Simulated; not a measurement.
Entries from a set of simulations; values are calculated unless marked as measured.

### The stack of 2H-WSSe under blue phosphorene, upper layer turned by 180° between two gates

The cell holds 5 atoms: 1 Se, 1 W, 1 S and 2 P. Cell: a = 3.235 Å, b = 3.235 Å, c = 45.427 Å, α = 90.0°, β = 90.0°, γ = 120.0°. Regions: layer 1: 2H-WSSe, 3 atoms (1 Se, 1 W and 1 S); layer 2: blue phosphorene, 2 atoms (2 P). Vacuum lies along c.

```
Se W S P
1.0
     3.23504    0.00000    0.00000
    -1.61752    2.80162    0.00000
     0.00000    0.00000   45.42653
Se W S P
1 1 1 2
Direct
  0.33333 0.66667 0.41716
  0.00000 0.00000 0.45488
  0.33333 0.66667 0.48867
  0.66667 0.33333 0.55540
  0.00000 0.00000 0.58284
```

| Property | Result |
| --- | --- |
| method | plane-wave DFT, PBE-D3(BJ), built-in PAW (and 1 further level or step) |
| program | unnamed code |
| settings of one run | cutoff 420 eV, 54×54×1 k-mesh, Fermi-Dirac occupations, smearing width 0.02585 eV, 2 layers, stack of 2H-WSSe under blue phosphorene, upper layer turned by 180°, gates two, opposite, displacement field 0, distance from the layer to a gate 5 Å |
| cost | 8 runs, 27 min in all on 4 threads of Arm Neoverse V2, shared host (the runs of this entry) |
| notes | The program’s warnings: xc potential rough in thin density. Spin-orbit coupling is left out, which matters for the bands of elements this heavy. |
| gap with uncharged gates | 1.07 eV |
| electrostatic distance between the gates | 8.37 Å |
| geometric distance between the gates | 17.5 Å |
| gap at 4.34 V/nm | 1.17 eV |

The gap goes from 1.07 to 1.17 eV at 4.3 V/nm. The layers screen the field: the voltage is that of a vacuum gap 9.2 Å narrower than the real distance.

[Logs are printed without paths, hosts, clocks, repeated set-up lines and the standing remarks that a program may print on its own settings, such as how far it seeks lower states.]

[Hosts, paths, dates, database ids (printed as entryN), source tags and the programs' standing remarks are cut or masked in the printed files.]

[Maps of the electrostatic potential energy from the program leave out the sawtooth potential of an applied field or a dipole correction, so their vacuum need not be flat; planar profiles and work functions include it.]
